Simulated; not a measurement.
# 2H-NbSTe bilayer (like faces together) in a perpendicular field, part 2 of 4

What dipole does a perpendicular field induce in the 2H-NbSTe bilayer (like faces together)? A positive field points along +c.

Plane-wave DFT, PBE-D4, built-in PAW.

So far. Step 2 (Relaxing the slab): The lattice constant a goes from 3.620 to 3.495 Å.

### Step 3. Single point, field 0

A sawtooth potential applies the field, turning back in the middle of the vacuum. With the dipole correction the typed value is the field outside the slab. The induced dipole is small, so the SCF threshold is tight.

The cell differs from the one that the last finished run ended in (c 50.758 → 27.615 Å).

input.yaml

```yaml
crystal:
  lattice:
    - [3.4945476281, 0.0, 0.0]
    - [-1.7472738141, 3.0263670207, 0.0]
    - [0.0, 0.0, 27.614904585]
  atoms:
    - { symbol: Te, position: [0.3333333333, 0.6666666667, 0.3259109577], spin: 0.02 }
    - { symbol: Nb, position: [0.0, 0.0, 0.3971080449], spin: 0.25 }
    - { symbol: S, position: [0.3333333333, 0.6666666667, 0.4479366501], spin: 0.04 }
    - { symbol: Te, position: [0.6666666667, 0.3333333333, 0.6740890423], spin: 0.02 }
    - { symbol: Nb, position: [0.3333333333, 0.6666666667, 0.6029965232], spin: 0.25 }
    - { symbol: S, position: [0.6666666667, 0.3333333333, 0.5520545978], spin: 0.04 }
magnetization:
  spin_polarized: true
kpoints:
  mp_grid: { grid: [18, 18, 1] }
  band_path:
    path: [[0, 0, 0], [0.5, 0, 0], [0.33333333, 0.33333333, 0], [0, 0, 0]]
    npoints: 16
hamiltonian:
  xc: pbe
  dispersion: d4
scf:
  occupations: { method: fermi_dirac, width: 0.02585 }
  convergence: { dr2_threshold: 1.0e-10 }
efield:
  axis: 3
  dipole_correction: true
  ramp_position: 0.97
  ramp_width: 0.06
  amplitude: 0
output:
  dos: { projected: true, e_range: [-6, 5] }
  bader: true
  write_potential: true
  write_density: true
  volumetric_format: npy
  elf: true
```

Command:

```console
> dft run input.yaml --threads 4 --pin off --max-ram 12288MiB --backend cpu --events-out ev --progress --plain --runs-dir out
```

Numbers of over 12 decimals in the logs are rounded to 6 here.

Output:

```text
[...]
Crystal: 6 atoms, lattice volume = 292.049 Å³
Basis set: ecut = 420 eV, 5703 PW (Γ)
Bands: 43, of which v1, the nominal top of the filled ones, is band 35 counted from 1 (34 counted from 0)
Symmetry: 6 space group operations
k-points: 37 of 324 (time reversal used)
[...]
Starting moments: Σ|m| = 0.62 μB on 6 of 6 sites
[...]
SCF iter   1: F=—  HF=-24874.016256 eV  |F-HF|=—  |Δ(HF+E_count)|=         —  Δρ=1.65e-2 (↑1.65e-2 ↓1.51e-2)  dr2=4.54e0  dr2_m=6.33e-3  M=0.344 μB ∫|m|=0.348 μB  β_m=0.67  ethr=3.10e-3  p=-0.000 e·Å  D=-7.95e-9 V/Å  ΔV_dip=0.00 eV  dr2_dipole=2.34e-3  V_vac-E_F(+/−)=5.77/5.77 eV  ⟨swp⟩=12.1  Hψ=15453  notcnv=0
[...]
efield: sawtooth ramp at fractional position 0.9700 (set: `efield.ramp_position`, or a place that a band, a saddle search or an elastic batch's reference lends), width 0.0600; the density the first Hamiltonian is built on has a dipole p = -0.000 e·Å; the dipole correction subtracts the counter field D = -7.95e-9 V/Å, which shifts the + side's vacuum level by +0.00 eV against the − side's; the planar-averaged density in the ramp window peaks in size at 5.0e-6 e/Å³
[...]
SCF iter   2: F=—  HF=-24874.302204 eV  |F-HF|=—  |Δ(HF+E_count)|=   2.86e-1  Δρ=1.03e-2 (↑1.03e-2 ↓9.76e-3)  dr2=1.55e0  dr2_m=1.28e-3  M=0.299 μB ∫|m|=0.303 μB  β_m=0.49  ethr=3.10e-3  p=-0.000 e·Å  D=-3.01e-4 V/Å  ΔV_dip=0.01 eV  dr2_dipole=8.78e-4  V_vac-E_F(+/−)=5.37/5.36 eV  ⟨swp⟩=2.3  Hψ=5208  notcnv=0  defer=156
density mixer auto → msr1: a metal under ldos (density of states about μ 1.05 of a free-electron gas's, 48 screened modes)
SCF iter   3: F=—  HF=-24874.966057 eV  |F-HF|=—  |Δ(HF+E_count)|=   6.64e-1  Δρ=3.50e-3 (↑3.35e-3 ↓3.50e-3)  dr2=9.21e-2  dr2_m=5.87e-4  M=0.314 μB ∫|m|=0.319 μB  β_m=0.65  ethr=2.22e-3  p=-0.002 e·Å  D=-1.08e-3 V/Å  ΔV_dip=0.03 eV  dr2_dipole=4.30e-6  V_vac-E_F(+/−)=4.96/4.93 eV  ⟨swp⟩=3.0  Hψ=5620  notcnv=0  defer=156
[...]
SCF iter  19: F=-24875.052415 eV  HF=-24875.052415 eV  |F-HF|=5.82e-11  |Δ(HF+E_count)|=  1.09e-10  Δρ=4.07e-8 (↑3.65e-8 ↓4.07e-8)  dr2=5.03e-11  dr2_m=6.66e-13  M=1.270 μB ∫|m|=1.299 μB  ethr=1.00e-12  p=-0.001 e·Å  D=-3.76e-4 V/Å  ΔV_dip=0.01 eV  dr2_dipole=6.95e-12  V_vac-E_F(+/−)=4.88/4.87 eV  ⟨swp⟩=11.3  Hψ=10675  notcnv=0
SCF 1 converged in 19 iterations: F = -24875.052415 eV  dr2 = 5.03e-11
[...]
NSCF: frozen V_eff on 49 k-points
efield: sawtooth ramp at fractional position 0.9700 (kept from the solve that this one continues, or follows in the run), width 0.0600; the density the first Hamiltonian is built on has a dipole p = -0.001 e·Å; the dipole correction subtracts the counter field D = -3.76e-4 V/Å, which shifts the + side's vacuum level by +0.01 eV against the − side's; the planar-averaged density in the ramp window peaks in size at 4.9e-6 e/Å³
SCF converged after 19 iterations
Magnetization: 1.2702 μB (35.6351 up, 34.3649 down)
Absolute magnetization: 1.2999 μB (∫|ρ↑−ρ↓|, with the PAW one-centre terms)
[...]
Per-site moments (μB) at R_I (Å): [(0.019130, 1.162063), (0.296250, 1.013843), (0.046626, 1.013843), (0.017987, 1.161232), (0.291732, 1.014581), (0.043750, 1.014581)]
Free energy (F): -24875.052415 eV
[...]
Internal energy: -24875.042852 eV  (E = F + TS)
E sigma→0 (E₀):  -24875.047634 eV
Entropy (-TS):   -0.009564 eV (-1.594 meV/atom)
Fermi energy:    2.484694 eV
Dipole field:    D = -0.000373 V/Å  (p = -0.000603 e·Å, saw-weighted, corrected)
Work function:   Φ+ = 4.8784 eV   Φ− = 4.8680 eV
Levels:          The Fermi level and band energies are counted from a zero that moves with the ramp; work functions are not
[...]
--- Band table (eV; the first three rows and the last of 74) ---
  k-point 0 ↑: bands = [... 31 lower, 1.9019, 1.9218, 1.9218, 2.8930, 3.8088, 5.1417, 5.1417, 5.3052, ... 4 higher]
  k-point 1 ↑: bands = [... 31 lower, 1.8425, 1.8629, 1.8842, 2.8838, 3.6530, 5.1835, 5.1936, 5.2328, ... 4 higher]
  k-point 2 ↑: bands = [... 31 lower, 1.6178, 1.7721, 1.7932, 2.8283, 3.2899, 4.9389, 4.9750, 5.2176, ... 4 higher]
  k-point 36 ↓: bands = [... 31 lower, -0.2672, 0.8727, 0.9135, 2.8608, 2.8764, 4.2468, 4.2729, 5.4276, ... 4 higher]
--- Bader charges: 6 sites ---
  site symbol  charge [e]  shift [e]    m [muB]
     0     Te     -0.4819     0.0002     0.0591
     1     Nb      1.3563     0.0011     0.4599
     2      S     -0.8739     0.0009     0.1238
     3     Te     -0.4835     0.0002     0.0569
     4     Nb      1.3570     0.0011     0.4527
     5      S     -0.8740     0.0009     0.1179
  estimated error of the sums over rays = 4.8e-4 e
```

Run time: 79 s. Hardware: 4 threads of Arm Neoverse V1, shared host; peak memory 1.3 GiB; 5.1 min of CPU time.

The column dr2 measures how far the density is from self-consistency, as an energy; F and HF (Harris–Foulkes) agree once it is small.

This step gave:

- energy at zero smearing: -24875.0476 eV
- total moment: 1.270 μB
- site moments: 0.01913, 0.2962, 0.04663, 0.01799, 0.2917, 0.04375 μB
- work function, upper face: 4.878 eV
- dipole along the normal: -6.03e-4 e·Å

Running mean over a fixed 2.7 Å (it still follows the layers) of the planar mean; the ramp of the sawtooth is left out. Table of electron's electrostatic potential energy less the Fermi level by z:

z (Å), electron's electrostatic potential energy less the Fermi level (eV) and a bar from the least value:
```
        4       4.87 ##############################
        5       4.86 ##############################
        6       4.78 ##############################
        7       3.46 ###########################
        8       1.21 ######################
        9      -1.95 ###############
       10      -6.66 #####
       11      -9.04 
       12      -7.54 ###
       13      -1.14 #################
       14       0.23 ####################
       15      -3.19 #############
       16      -9.05 
       17      -8.49 #
       18      -5.05 #########
       19      -0.69 ##################
       20       2.00 ########################
       21       4.37 #############################
       22       4.85 ##############################
       23       4.88 ##############################
       24       4.88 ##############################
```

The density of states has structure finer than the step of the table below, so its rows give means over 0.25 eV, whole bins alone (the curve runs from -6 to 1.99 eV). Peaks (eV: height): total -3.770: 8.93, -3.160: 9.02, -3.050: 16.8, -2.970: 12.9, -2.800: 10.3, -1.700: 8.47, -1.560: 19.5; up -3.490: 6.29, -3.160: 7.54, -3.050: 10.9, -2.970: 10.1, -1.560: 13.4, -0.210: 6.41, 1.750: 5.86; down -3.330: 5.94, -3.080: 6.32, -2.940: 8.95, -2.800: 8.81, -1.620: 6.74, -1.450: 5.95, 0.010: 5.68.

The density of states by energy, zero at the Fermi level; means over each step; values in states/eV a cell:

```
energy (eV)   total      up    down
      -5.75  2.3e-4  2.3e-4       0
      -5.50   0.466   0.425  0.0407
      -5.25    2.52    1.53   0.982
      -5.00    4.87    2.92    1.95
      -4.75    4.55    1.76    2.79
      -4.50    6.65    3.41    3.23
      -4.25    3.81    1.54    2.27
      -4.00    4.22    2.87    1.36
      -3.75    6.85    3.12    3.73
      -3.50    5.61    2.96    2.65
      -3.25    5.06    2.79    2.27
      -3.00    10.7    5.72    4.98
      -2.75    5.86    1.78    4.08
      -2.50    1.93   0.929   0.998
      -2.25    2.31    1.09    1.22
      -2.00    1.64   0.866   0.778
      -1.75    4.54    3.08    1.46
      -1.50    10.7    5.45    5.22
      -1.25    3.61    1.62    1.99
      -1.00    3.28    1.91    1.37
      -0.75    4.87    2.46    2.42
      -0.50    2.71    1.17    1.54
      -0.25    4.67    4.41   0.267
       0.00    4.62    1.41    3.21
       0.25    3.84   0.594    3.25
       0.50   0.896   0.273   0.622
       0.75   0.525   0.115   0.410
       1.00   0.216  0.0921   0.123
       1.25   0.159  0.0610  0.0982
       1.50   0.973   0.912  0.0609
       1.75    4.82    4.32   0.493
```

Projected DOS per atom over height of the atomic layer and energy from the Fermi level. Layers: Te Nb S S Nb Te from below.

Values in states/eV, 22 rows by 6 columns, each cell a mean:
```
0.71 1.88 0.17 0.16 1.80 0.67
0.07 0.31 0.03 0.03 0.26 0.05
0.00 0.06 0.04 0.04 0.05 0.00
0.01 0.18 0.09 0.08 0.17 0.01
0.09 0.78 0.21 0.21 0.81 0.10
0.27 1.62 0.43 0.42 1.66 0.27
0.31 1.14 0.31 0.30 1.14 0.33
0.89 1.08 0.15 0.15 1.11 0.90
0.78 0.60 0.18 0.17 0.59 0.76
2.36 0.99 1.06 1.08 0.89 2.26
0.84 0.38 0.37 0.44 0.41 1.03
0.59 0.27 0.22 0.22 0.27 0.58
0.52 0.30 0.32 0.41 0.34 0.52
0.81 1.41 2.23 2.32 1.38 0.65
0.64 0.86 1.46 1.34 0.78 0.65
0.72 0.84 1.54 1.50 0.93 0.85
0.70 0.63 0.94 0.84 0.63 0.71
1.03 0.75 0.84 0.96 0.79 0.98
0.58 0.80 1.14 1.12 0.77 0.59
0.47 0.61 0.97 0.92 0.57 0.45
0.12 0.12 0.19 0.17 0.12 0.11
0.00 0.00 0.00 0.00 0.00 0.00
```
Columns: height of the atomic layer (Å) from 9 to 18.6 (not evenly spaced); rows upwards: energy from the Fermi level (eV) from -5.96 to 1.96.

Projected DOS per atom, spin up over height of the atomic layer and energy from the Fermi level. Layers: Te Nb S S Nb Te from below.

Ten even steps from '_' (0.00 states/eV) to '@' (1.23 states/eV), each cell a mean:
```
--@@____@@--
__::____..__
____________
____________
__..____..__
__==....++__
..##::::##..
::==____==--
--::____::--
@@==------%%
==....::::++
::..____..::
::..____..::
--++##%%++::
::--**++--::
::--++**==--
----====----
--::::--::--
::----==--::
..--====::..
____....____
____________
```
Columns: height of the atomic layer (Å) from 9 to 18.6 (not evenly spaced); rows upwards: energy from the Fermi level (eV) from -5.96 to 1.96.

Projected DOS per atom, spin down over height of the atomic layer and energy from the Fermi level. Layers: Te Nb S S Nb Te from below.

Ten even steps from '_' (0.00 states/eV) to '@' (1.30 states/eV), each cell a mean:
```
..==____==..
____________
____________
__..____..__
__==....++__
..%%::..##..
__..____..__
====____--==
--..____..::
@@--====--@@
::........--
::______..::
::....::..::
--++@@@@++::
::::==++--::
::--**++----
::..::::..::
==----==--==
::--++==::..
....::::....
____________
____________
```
Columns: height of the atomic layer (Å) from 9 to 18.6 (not evenly spaced); rows upwards: energy from the Fermi level (eV) from -5.96 to 1.96.

Deep bands are left out, so band numbers here count from the lowest band kept and differ from the log's. Electronic bands along the path, in eV, zero at the Fermi level; # counts the bands kept:

```
  point  up #11  up #12  up #13  up #14  down #11  down #12  down #13  down #14
      Γ   -0.56   -0.56    0.41    1.32     -0.35     -0.35      0.75      1.61
halfway   -0.83   -0.82   -0.30   -0.15     -0.64     -0.63      0.06      0.20
      M   -0.61   -0.55   -0.51   -0.44     -0.53     -0.47     -0.13     -0.07
halfway   -1.65   -1.57   -0.14   -0.09     -1.56     -1.48      0.25      0.28
      K   -1.70   -1.66   -0.05   -0.03     -1.61     -1.57      0.38      0.39
halfway   -1.22   -1.19   -0.26   -0.11     -1.07     -1.03      0.08      0.23
      Γ   -0.56   -0.56    0.41    1.32     -0.35     -0.35      0.75      1.61
```

Site moment by atom:

```
atom  site moment (μB)
 Te1             0.019
 Nb2             0.296
  S3             0.047
 Te4             0.018
 Nb5             0.292
  S6             0.044
```

Spin density in the ca plane at fractional y = 0.667, with atoms of Te and S and Nb within 0.2 Å of it.

Values in units of 1e-2 e/Å³, 5 rows by 16 columns, each cell a mean:
```
 0.0  0.0  0.0  0.0  0.1  0.1  0.5  4.7  1.0  0.2  0.1  0.0  0.4  1.7  0.3  0.3
 0.0  0.0  0.0  0.0  0.1  0.3  0.6  3.1  0.8  0.4  0.1  0.3  1.1  3.1  0.4  0.3
 0.0  0.0  0.0  0.0 -0.1  0.2  0.1  0.5  0.4  1.5  0.3  0.9  3.3  6.9  1.4  0.1
 0.0  0.0  0.0  0.0 -0.2  0.1 -0.1  0.1  0.3  1.9  0.4  1.1  4.4  7.8  2.3  0.1
 0.0  0.0  0.0  0.0  0.1  0.3  0.5  1.8  0.6  0.7  0.2  0.6  1.9  4.9  0.5  0.2
```
Columns run along c (16.0 Å, from fractional 0.13 to 0.71 of the cell), rows up along a (3.5 Å). Atoms in or near the plane, at fractional coordinates: Te at (0.33, 0.33), S at (0.45, 0.33), Nb at (0.60, 0.33).

Valence density in the ca plane at fractional y = 0.667, with atoms of Te and S and Nb within 0.2 Å of it. It is the smooth field of the valence electrons, not physical close to the nuclei.

Values in units of 1e0 e/Å³, 5 rows by 16 columns, each cell a mean:
```
0.0 0.0 0.0 0.0 0.1 0.2 0.2 0.4 0.2 0.1 0.1 0.3 0.3 0.2 0.3 0.4
0.0 0.0 0.0 0.0 0.1 0.4 0.3 0.3 0.4 0.2 0.1 0.2 0.4 0.4 0.3 0.3
0.0 0.0 0.0 0.0 0.5 5.6 0.9 0.3 0.9 0.8 0.1 0.1 1.4 3.2 0.4 0.1
0.0 0.0 0.0 0.0 0.8 9.8 1.3 0.3 0.8 0.8 0.1 0.1 2.0 4.1 0.4 0.1
0.0 0.0 0.0 0.0 0.2 1.1 0.4 0.3 0.6 0.4 0.1 0.2 0.5 1.0 0.3 0.2
```
Columns run along c (16.0 Å, from fractional 0.13 to 0.71 of the cell), rows up along a (3.5 Å). Atoms in or near the plane, at fractional coordinates: Te at (0.33, 0.33), S at (0.45, 0.33), Nb at (0.60, 0.33).

Electrostatic potential energy in the ca plane at fractional y = 0.667, with atoms of Te and S and Nb within 0.2 Å of it. With pseudopotentials it is smooth inside the atoms' cores, unlike the true potential.

Ten even steps from '0' (-38 eV) to '9' (7 eV), each cell a mean:
```
99999999999999999999998866789999999988888888
99999999999999999999998766789999999988899998
99999999999999999988888877788999999988888888
99999999999999999854457888876679999998753368
99999999999999998669965899841027999998500016
99999999999999998589985899711205999998300004
99999999999999998589975899720116999998400005
99999999999999999756656888863258999998620037
99999999999999999876678887888889999998876678
```
Columns run along c (16.0 Å, from fractional 0.07 to 0.65 of the cell; values clipped at the 3rd and 97th percentile), rows up along a (3.5 Å). Atoms in or near the plane, at fractional coordinates: Te at (0.33, 0.33), S at (0.45, 0.33), Nb at (0.60, 0.33).

The work function of the upper face is 4.88 eV.

### Step 4. Atoms held, field 0.03 V/Å

input.yaml: that of step 3 with these lines changed.

```diff
@@ -30,6 +30,4 @@
   ramp_width: 0.06
-  amplitude: 0
+  amplitude: 0.03
 output:
-  dos: { projected: true, e_range: [-6, 5] }
-  bader: true
   write_potential: true
@@ -37,2 +35 @@
   volumetric_format: npy
-  elf: true
```

Output:

```text
[...]
Crystal: 6 atoms, lattice volume = 292.049 Å³
Basis set: ecut = 420 eV, 5703 PW (Γ)
Bands: 43, of which v1, the nominal top of the filled ones, is band 35 counted from 1 (34 counted from 0)
Symmetry: 6 space group operations
k-points: 37 of 324 (time reversal used)
[...]
Starting moments: Σ|m| = 0.62 μB on 6 of 6 sites
[...]
k-point 0 ↑: bands = [... 31 lower, 1.9016, 1.9221, 1.9221, 2.8930, 3.8088, 5.1416, 5.1416, 5.3053, ... 4 higher]
  k-point 1 ↑: bands = [... 31 lower, 1.8429, 1.8626, 1.8845, 2.8838, 3.6530, 5.1835, 5.1934, 5.2329, ... 4 higher]
  k-point 2 ↑: bands = [... 31 lower, 1.6185, 1.7718, 1.7935, 2.8283, 3.2899, 4.9369, 4.9768, 5.2176, ... 4 higher]
  k-point 36 ↓: bands = [... 31 lower, -0.2670, 0.8755, 0.9109, 2.8593, 2.8778, 4.2456, 4.2740, 5.4254, ... 4 higher]
[key lines of the parts left out:]
SCF converged after 20 iterations
Magnetization: 1.2701 μB (35.6350 up, 34.3650 down)
Free energy (F): -24875.052719 eV
Fermi energy:    2.484643 eV
Dipole field:    D = 0.012924 V/Å  (p = 0.020859 e·Å, saw-weighted, corrected)
```

It took 69 s on 4 threads; peak memory 1.3 GiB.

The dipole is 0.0209 e·Å.

### Step 5. Atoms held, field -0.03 V/Å

input.yaml: that of step 4 with these lines changed.

```diff
@@ -30,3 +30,3 @@
   ramp_width: 0.06
-  amplitude: 0.03
+  amplitude: -0.03
 output:
```

Output:

```text
[...]
Crystal: 6 atoms, lattice volume = 292.049 Å³
Basis set: ecut = 420 eV, 5703 PW (Γ)
Bands: 43, of which v1, the nominal top of the filled ones, is band 35 counted from 1 (34 counted from 0)
Symmetry: 6 space group operations
k-points: 37 of 324 (time reversal used)
[...]
Starting moments: Σ|m| = 0.62 μB on 6 of 6 sites
[...]
k-point 0 ↑: bands = [... 31 lower, 1.9022, 1.9215, 1.9215, 2.8929, 3.8087, 5.1416, 5.1416, 5.3051, ... 4 higher]
  k-point 1 ↑: bands = [... 31 lower, 1.8420, 1.8632, 1.8839, 2.8837, 3.6530, 5.1835, 5.1937, 5.2328, ... 4 higher]
  k-point 2 ↑: bands = [... 31 lower, 1.6172, 1.7724, 1.7928, 2.8282, 3.2898, 4.9406, 4.9733, 5.2175, ... 4 higher]
  k-point 36 ↓: bands = [... 31 lower, -0.2675, 0.8699, 0.9161, 2.8622, 2.8750, 4.2480, 4.2716, 5.4297, ... 4 higher]
[key lines of the parts left out:]
SCF converged after 19 iterations
Magnetization: 1.2703 μB (35.6351 up, 34.3649 down)
Free energy (F): -24875.052756 eV
Fermi energy:    2.484663 eV
Dipole field:    D = -0.013673 V/Å  (p = -0.022067 e·Å, saw-weighted, corrected)
```

The job ended after 69 s (4 threads; peak memory 1.3 GiB).

The dipole is -0.0221 e·Å.

### Step 6. Atoms held, field 0.15 V/Å

input.yaml: that of step 5 with these lines changed.

```diff
@@ -28,5 +28,5 @@
   dipole_correction: true
-  ramp_position: 0.97
-  ramp_width: 0.06
-  amplitude: -0.03
+  ramp_position: 0.9667
+  ramp_width: 0.0666
+  amplitude: 0.15
 output:
```

Output:

```text
[...]
Crystal: 6 atoms, lattice volume = 292.049 Å³
Basis set: ecut = 420 eV, 5703 PW (Γ)
Bands: 43, of which v1, the nominal top of the filled ones, is band 35 counted from 1 (34 counted from 0)
Symmetry: 6 space group operations
k-points: 37 of 324 (time reversal used)
[...]
Starting moments: Σ|m| = 0.62 μB on 6 of 6 sites
[...]
k-point 0 ↑: bands = [... 31 lower, 1.8994, 1.9227, 1.9227, 2.8924, 3.8080, 5.1406, 5.1406, 5.3048, ... 4 higher]
  k-point 1 ↑: bands = [... 31 lower, 1.8439, 1.8604, 1.8850, 2.8831, 3.6522, 5.1826, 5.1919, 5.2323, ... 4 higher]
  k-point 2 ↑: bands = [... 31 lower, 1.6214, 1.7694, 1.7942, 2.8276, 3.2891, 4.9274, 4.9835, 5.2169, ... 4 higher]
  k-point 36 ↓: bands = [... 31 lower, -0.2668, 0.8858, 0.8997, 2.8525, 2.8825, 4.2397, 4.2778, 5.4159, ... 4 higher]
[key lines of the parts left out:]
SCF converged after 19 iterations
Magnetization: 1.2692 μB (35.6346 up, 34.3654 down)
Free energy (F): -24875.060374 eV
Fermi energy:    2.483605 eV
Dipole field:    D = 0.066131 V/Å  (p = 0.106733 e·Å, saw-weighted, corrected)
```

Elapsed: 69 s, on 4 threads; peak memory 1.3 GiB.

The dipole is 0.107 e·Å.

### Step 7. Single point, field 0.25 V/Å

input.yaml: that of step 6 with these lines changed.

```diff
@@ -30,3 +30,3 @@
   ramp_width: 0.0666
-  amplitude: 0.15
+  amplitude: 0.25
 output:
```

Output:

```text
[...]
Crystal: 6 atoms, lattice volume = 292.049 Å³
Basis set: ecut = 420 eV, 5703 PW (Γ)
Bands: 43, of which v1, the nominal top of the filled ones, is band 35 counted from 1 (34 counted from 0)
Symmetry: 6 space group operations
k-points: 37 of 324 (time reversal used)
[...]
Starting moments: Σ|m| = 0.62 μB on 6 of 6 sites
[...]
k-point 0 ↑: bands = [... 31 lower, 1.8966, 1.9223, 1.9223, 2.8909, 3.8064, 5.1388, 5.1388, 5.3034, ... 4 higher]
  k-point 1 ↑: bands = [... 31 lower, 1.8441, 1.8576, 1.8847, 2.8817, 3.6507, 5.1809, 5.1895, 5.2309, ... 4 higher]
  k-point 2 ↑: bands = [... 31 lower, 1.6234, 1.7664, 1.7941, 2.8262, 3.2876, 4.9175, 4.9884, 5.2155, ... 4 higher]
  k-point 36 ↓: bands = [... 31 lower, -0.2676, 0.8896, 0.8936, 2.8459, 2.8854, 4.2339, 4.2800, 5.4069, ... 4 higher]
[key lines of the parts left out:]
SCF converged after 20 iterations
Magnetization: 1.2681 μB (35.6340 up, 34.3660 down)
Free energy (F): -24875.074626 eV
Fermi energy:    2.481718 eV
Dipole field:    D = 0.110482 V/Å  (p = 0.178314 e·Å, saw-weighted, corrected)
```

Wall time 70 s (4 threads); peak memory 1.3 GiB.

The dipole is 0.178 e·Å.

(Continued in part 3 of 4.)

[Logs are printed without paths, hosts, clocks, repeated set-up lines and the standing remarks that a program may print on its own settings, such as how far it seeks lower states.]

[Hosts, paths, dates, database ids (printed as entryN), source tags and the programs' standing remarks are cut or masked in the printed files.]

[Maps of the electrostatic potential energy from the program leave out the sawtooth potential of an applied field or a dipole correction, so their vacuum need not be flat; planar profiles and work functions include it.]
